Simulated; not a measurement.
# Simulated STM of Pb(221), part 2 of 2

Aim: Tersoff-Hamann images and vacuum spectra of Pb(221).

Plane-wave DFT, PBE-D3(BJ), built-in PAW (the session's first sound run).

So far, work function, upper face (eV): step 2 (relaxation) 3.74.

### Step 3. Images and spectra (continued)

Band density in the cb plane at fractional x = 0.500, with atoms of Pb within 0.2 Å of it.

Ten steps, logarithmic in the rise over the least value, from '0' (0.000 Å⁻³) to '9' (0.059 Å⁻³), each cell a mean:
```
12356788887777778888877777788765321000000000
23467898888777778778877777777654321000000000
23568988867888888888766667776554321100000000
23578989996888888887666667766554322100000000
23568878997988777776666777776665433210000000
13457887789988776665566777777776654321000000
12345678888887776655566677888888765432100000
01234567777777776655666778899877887643110000
00123345666777766666777778898898788653210000
00012234556666666667888888887899898754210000
00011234566777666678878888887688898753210000
00001234567777777788877877778788987653210000
00011235678877787788888777777888876543110000
00011245788788788888877777777777765432100000
00012345788899889877777766677777665421100000
00012345788788788877666666677777654321000000
00012345678878888776666666667776654321000000
00112345677778877776666666666666543211000000
00123455667777666666666777777666543210000000
00123456677666666666777888887765432210000000
01123456777766666666778888778765432110000000
01234566777776666667788878878875432100000000
01234567777766777777788879988876432100000000
12345677777766777788888877778875421100000000
```
Columns run along c (16.0 Å, from fractional 0.22 to 0.86 of the cell), rows up along b (10.5 Å). Atoms in or near the plane, at fractional coordinates: Pb at (0.34, 0.83), Pb at (0.40, 0.39), Pb at (0.46, 0.94), Pb at (0.53, 0.51), Pb at (0.59, 0.06), Pb at (0.66, 0.60).

By hand: a state at energy E under a flat barrier decays with κ = 0.512 √(barrier in eV) Å⁻¹. For the window at +0.05 V the mean barrier is 3.77 − (+0.03) = 3.74 eV, so κ = 0.99 Å⁻¹ for states at the zone centre; the fit gives 1.06 Å⁻¹. It is larger, as for states with momentum along the surface, which decay faster.

Over the biases and setpoints the corrugation runs from 1.0 to 2.1 Å.

### Step 4. Another functional: hamiltonian.xc = "lda"

This step: plane-wave DFT, LDA, built-in PAW; Tersoff-Hamann images, but for the change named below.

The geometry is kept and the functional is LDA; other changes against the main runs: but for the change named below files and no dispersion term, which doesn't act on the electrons.

The input, input.yaml:

```yaml
crystal:
  lattice:
    - [3.50017857, 0.0, 0.0]
    - [0.0, 10.5005357, 0.0]
    - [0.0, 0.0, 25.25]
  atoms:
    - { symbol: Pb, position: [0.5, 0.83333333, 0.3366336634] }
    - { symbol: Pb, position: [0.0, 0.11111111, 0.3693069307] }
    - { symbol: Pb, position: [0.5, 0.38888889, 0.401980198] }
    - { symbol: Pb, position: [0.0, 0.6645689151, 0.4302194514] }
    - { symbol: Pb, position: [0.5, 0.9411104363, 0.4636248092] }
    - { symbol: Pb, position: [0.0, 0.2255052884, 0.4973433269] }
    - { symbol: Pb, position: [0.5, 0.5050304448, 0.531556312] }
    - { symbol: Pb, position: [0.0, 0.7821922546, 0.5669102563] }
    - { symbol: Pb, position: [0.5, 0.0624444471, 0.5909453065] }
    - { symbol: Pb, position: [0.0, 0.3383679324, 0.6285480569] }
    - { symbol: Pb, position: [0.5, 0.6025462281, 0.6571741183] }
kpoints:
  mp_grid: { grid: [18, 6, 1] }
hamiltonian:
  xc: lda
scf:
  occupations: { method: fermi_dirac, width: 0.05 }
  convergence: { dr2_threshold: 1.0e-09 }
  n_extra_bands: 23
efield:
  axis: 3
  dipole_correction: true
  ramp_position: 0.97
  ramp_width: 0.06
output:
  band_densities: [{ e_range: [-0.4, 0] }, { e_range: [0, 0.4] }]
  write_potential: true
  write_density: true
  volumetric_format: npy
```

Launch:

```sh
dft run input.yaml --threads 4 --pin off --max-ram 6144MiB --backend cpu --events-out ev --progress --plain --runs-dir out
```

Wall time 92 s (4 threads of Intel Xeon Platinum 8488C (Sapphire Rapids), shared host); peak memory 4.7 GiB.

This step gave:

* energy at zero smearing: -127623.4548 eV
* work function, upper face: 4.075 eV
* dipole along the normal: -0.003136 e·Å
* decay constant at -0.4 V: 1.121 Å⁻¹
* decay constant at +0.4 V: 1.075 Å⁻¹

Tip height over the top atom over a1 and a2. Constant current at the density 2.431e-04 e/Å^3, sample bias -0.4 V.

Values in Å, 12 rows by 16 columns, each cell a mean:
```
1.60 1.60 1.61 1.62 1.63 1.64 1.64 1.65 1.65 1.65 1.64 1.63 1.62 1.61 1.60 1.60
1.72 1.72 1.73 1.74 1.76 1.78 1.79 1.80 1.80 1.80 1.79 1.77 1.76 1.74 1.73 1.72
2.29 2.29 2.32 2.34 2.37 2.39 2.41 2.42 2.43 2.42 2.41 2.39 2.36 2.33 2.31 2.29
2.75 2.76 2.78 2.80 2.83 2.85 2.87 2.88 2.88 2.88 2.86 2.85 2.82 2.80 2.77 2.76
2.90 2.90 2.92 2.94 2.97 2.99 3.01 3.02 3.02 3.02 3.00 2.98 2.96 2.94 2.91 2.90
2.75 2.76 2.78 2.80 2.82 2.84 2.86 2.87 2.88 2.87 2.86 2.84 2.81 2.79 2.77 2.76
2.50 2.50 2.51 2.51 2.52 2.53 2.54 2.54 2.54 2.54 2.54 2.53 2.52 2.51 2.50 2.50
2.46 2.45 2.44 2.43 2.42 2.40 2.39 2.38 2.38 2.39 2.40 2.41 2.42 2.44 2.45 2.45
2.41 2.41 2.40 2.38 2.36 2.34 2.32 2.31 2.31 2.32 2.33 2.35 2.37 2.39 2.40 2.41
2.21 2.20 2.19 2.18 2.17 2.15 2.14 2.13 2.13 2.13 2.14 2.16 2.17 2.19 2.20 2.20
1.94 1.94 1.94 1.93 1.93 1.93 1.93 1.93 1.93 1.93 1.93 1.93 1.93 1.94 1.94 1.94
1.73 1.74 1.74 1.75 1.76 1.77 1.78 1.78 1.78 1.78 1.77 1.77 1.76 1.75 1.74 1.74
```
Columns: a1 from 0 to 0.958; rows upwards: a2 from 0 to 0.958.

The work function comes to 4.08 eV, +0.31 eV from the first level.

### Step 5. Another functional: hamiltonian.xc = "rpbe"

This step: plane-wave DFT, RPBE, built-in PAW; Tersoff-Hamann images, but for the change named below.

The geometry is kept and the functional is RPBE; other changes against the main runs: but for the change named below files and no dispersion term, which doesn't act on the electrons.

input.yaml: that of step 4 with these lines changed.

```diff
@@ -20,3 +20,3 @@
 hamiltonian:
-  xc: lda
+  xc: rpbe
 scf:
```

The job ended after 94 s (4 threads; peak memory 4.7 GiB).

Numbers from this step:

* energy at zero smearing: -131137.0971 eV
* work function, upper face: 3.627 eV
* dipole along the normal: -0.002961 e·Å
* decay constant at -0.4 V: 1.037 Å⁻¹
* decay constant at +0.4 V: 0.9908 Å⁻¹

Tip height over the top atom over a1 and a2. Constant current at the density 2.535e-04 e/Å^3, sample bias -0.4 V.

Values in Å, 12 rows by 16 columns, each cell a mean:
```
1.60 1.61 1.62 1.63 1.64 1.65 1.66 1.67 1.67 1.67 1.66 1.65 1.64 1.63 1.61 1.61
1.72 1.72 1.74 1.76 1.78 1.80 1.82 1.83 1.83 1.83 1.81 1.80 1.77 1.75 1.73 1.72
2.31 2.32 2.35 2.38 2.41 2.44 2.46 2.48 2.48 2.47 2.45 2.43 2.40 2.37 2.34 2.32
2.78 2.79 2.81 2.83 2.86 2.89 2.91 2.92 2.92 2.92 2.90 2.88 2.85 2.83 2.80 2.78
2.90 2.91 2.93 2.96 2.99 3.01 3.03 3.04 3.04 3.04 3.02 3.00 2.97 2.95 2.92 2.91
2.73 2.74 2.76 2.78 2.81 2.83 2.86 2.87 2.87 2.86 2.85 2.83 2.80 2.78 2.75 2.74
2.45 2.46 2.46 2.47 2.48 2.48 2.49 2.49 2.49 2.49 2.49 2.48 2.47 2.46 2.46 2.46
2.45 2.45 2.43 2.42 2.40 2.38 2.36 2.35 2.35 2.35 2.37 2.38 2.41 2.42 2.44 2.45
2.44 2.44 2.42 2.40 2.38 2.36 2.33 2.32 2.31 2.32 2.34 2.36 2.39 2.41 2.43 2.44
2.24 2.24 2.23 2.22 2.20 2.18 2.16 2.15 2.15 2.15 2.17 2.18 2.20 2.22 2.23 2.24
1.97 1.97 1.97 1.96 1.96 1.96 1.96 1.96 1.96 1.96 1.96 1.96 1.96 1.96 1.97 1.97
1.76 1.76 1.77 1.78 1.79 1.80 1.81 1.82 1.82 1.82 1.81 1.80 1.79 1.78 1.77 1.76
```
Columns: a1 from 0 to 0.958; rows upwards: a2 from 0 to 0.958.

The work function comes to 3.63 eV, -0.14 eV from the first level.

### Step 6. Varying the input

This step: plane-wave DFT, PBE-D3(BJ), built-in PAW; Tersoff-Hamann images.

A run with a changed input: it repeats the earlier run that gave the images with kpoints.mp_grid.grid from [18, 6, 1] to [4, 2, 1]; its output block differs too.

input.yaml: that of step 5 with these lines changed.

```diff
@@ -18,5 +18,6 @@
 kpoints:
-  mp_grid: { grid: [18, 6, 1] }
+  mp_grid: { grid: [4, 2, 1] }
 hamiltonian:
-  xc: rpbe
+  xc: pbe
+  dispersion: d3bj
 scf:
```

It took 11 s on 4 threads; peak memory 1.9 GiB.

```
                      quantity   this run  earlier run  difference
work function, upper face (eV)      3.717        3.768      -0.051
 dipole along the normal (e·Å)  -0.004976    -0.002938     -0.0020
decay constant at -0.4 V (Å⁻¹)      1.079        1.068       0.010
decay constant at +0.4 V (Å⁻¹)      1.013        1.023      -0.011
```

What moves beyond 0.01 in its unit (for the dipole 0.5 % and 5e-5 e·Å): dipole along the normal (-0.00204 e·Å), work function, upper face (-0.0512 eV), decay constant at +0.4 V (-0.0109 Å⁻¹) and decay constant at -0.4 V (+0.0104 Å⁻¹).

The change shows in the results, which are not taken further.

### Step 7. A changed input

Another changed input: it repeats the earlier run that gave the images with efield.ramp_width from 0.06 to 0.15, efield.dipole_correction from true to false and efield.amplitude to 0.1; its output block differs too.

input.yaml: that of step 6 with these lines changed.

```diff
@@ -18,3 +18,3 @@
 kpoints:
-  mp_grid: { grid: [4, 2, 1] }
+  mp_grid: { grid: [18, 6, 1] }
 hamiltonian:
@@ -28,5 +28,6 @@
   axis: 3
-  dipole_correction: true
+  dipole_correction: false
   ramp_position: 0.97
-  ramp_width: 0.06
+  ramp_width: 0.15
+  amplitude: 0.1
 output:
```

Wall time 95 s (4 threads); peak memory 4.7 GiB.

```
                                      quantity  this run  earlier run  difference
                 dipole along the normal (e·Å)    0.3524    -0.002938        0.36
                decay constant at -0.4 V (Å⁻¹)     1.143        1.068       0.075
corrugation at -0.4 V, setpoint from 2.5 Å (Å)     1.435        1.454      -0.019
                decay constant at +0.4 V (Å⁻¹)     1.103        1.023       0.079
```

The applied field differs between the two, so the dipoles differ in any case.

With the dipole correction off, the periodic images add a field of their own to the typed one.

Besides the dipole, what moves beyond 0.01 in its unit (for the dipole 0.5 % and 5e-5 e·Å, for corrugations under 0.1 Å a tenth of their size): decay constant at +0.4 V (+0.0794 Å⁻¹), decay constant at -0.4 V (+0.075 Å⁻¹) and corrugation at -0.4 V, setpoint from 2.5 Å (-0.0187 Å).

With the ramp this near the atoms the program warns of density in it; these numbers are not the system's.

### Step 8. What came out

```yaml
work_function: 3.77 eV
filled_states_sample_bias_minus_0p05_v_setpoint_the_mean_density_at_4_a: corrugation 2.1 Å, highest 1.1 Å off the nearest upper atom (Pb)
filled_states_sample_bias_minus_0p4_v_setpoint_the_mean_density_at_2p5_a: corrugation 1.5 Å, highest over Pb
filled_states_sample_bias_minus_0p4_v_setpoint_the_mean_density_at_4_a: corrugation 1.0 Å, highest over Pb
filled_states_sample_bias_minus_1p2_v_setpoint_the_mean_density_at_4_a: corrugation 1.4 Å, highest over Pb
empty_states_sample_bias_plus_0p05_v_setpoint_the_mean_density_at_4_a: corrugation 1.8 Å, highest over Pb
empty_states_sample_bias_plus_0p4_v_setpoint_the_mean_density_at_4_a: corrugation 1.4 Å, highest over Pb
empty_states_sample_bias_plus_1p2_v_setpoint_the_mean_density_at_4_a: corrugation 1.5 Å, highest over Pb
```

The bright spots lie over a site between the upper atoms or, by bias and height, over Pb in the filled states and over Pb in the empty states, with corrugations from 1.0 to 2.1 Å. Between 3 and 5 Å the density falls as exp(−2κz) with κ from 0.96 to 1.11 Å⁻¹, so the current drops by a factor of 6.8 to 9.2 per ångström. On this stepped face the corrugation is mostly the profile of the step. Windows of 0.1 eV or less hold few states of the mesh, so their images are sensitive to sampling. The Tersoff-Hamann model takes an s-wave tip and leaves out forces between tip and sample. Images nearer than 3 Å are at the edge of what it can describe. The in-plane cell was held at the value typed in, not relaxed. Spin-orbit coupling is left out, which matters for the bands of elements this heavy.

[Logs are printed without paths, hosts, clocks, repeated set-up lines and the standing remarks that a program may print on its own settings, such as how far it seeks lower states.]

[Hosts, paths, dates, database ids (printed as entryN), source tags and the programs' standing remarks are cut or masked in the printed files.]
